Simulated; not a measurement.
# Calculated records

### Structural relaxation of MgF2(100) slab (72 atoms)

The cell holds 72 atoms: 24 Mg and 48 F. Cell: a = 9.156 Å, b = 9.242 Å, c = 18.752 Å, α = 90.0°, β = 90.0°, γ = 90.0°. It derives from MgF2 (rutile). rutile MgF2 (cell 4.621, 4.621, 3.052, 90, 90, 90), (100) slab of 2 repeat layers, 3 x 2 surface cells, 10 A of vacuum; atoms within 2.77 A of the bottom held; every coordinate displaced by a Gaussian of 0.07 A; then relaxed. Vacuum lies along c.

| Item | Value |
| --- | --- |
| method | Kohn-Sham DFT, PBE, PAW (set soft_2), plane waves |
| program | unnamed code |
| settings of one run | cutoff 420 eV, 1×1×1 k-mesh, fixed occupations, threads 4, repeats 1×1×1 |
| cost | 3 runs, 90 s in all on 4 threads of Arm Neoverse V1, shared host (the runs of this entry) |
| notes | One k-point samples the zone, so gaps and level spacings can miss the band edges. The program’s warnings: xc potential rough in thin density. |
| energy change in the relaxation | -67.54 meV/atom |
| r.m.s. displacement | 0.198 Å |
| largest displacement | 0.496 Å |
| free energy per atom | -1181.7144 eV/atom |
| r.m.s. force component | 0.6513 eV/Å |
| spacing of highest filled and lowest empty level | 4.873 eV |
| potential in mid-vacuum, over the Fermi level | 8.043 eV |
| wall time of the 3 DFT runs | 90 s |

Relaxation lowers the energy by 67.5 meV/atom and moves atoms by 0.20 Å r.m.s.; the r.m.s. force component goes from 1.0 to 0.65 eV/Å, held atoms included, and the gap from 4.90 to 4.87 eV. By the final cutoffs no bond was broken or made. First to last step the energy falls by 4.863 eV; the largest move, 0.50 Å, is that of F70.

[Hosts, paths, dates, database ids (printed as entryN), source tags and the programs' standing remarks are cut or masked in the printed files.]
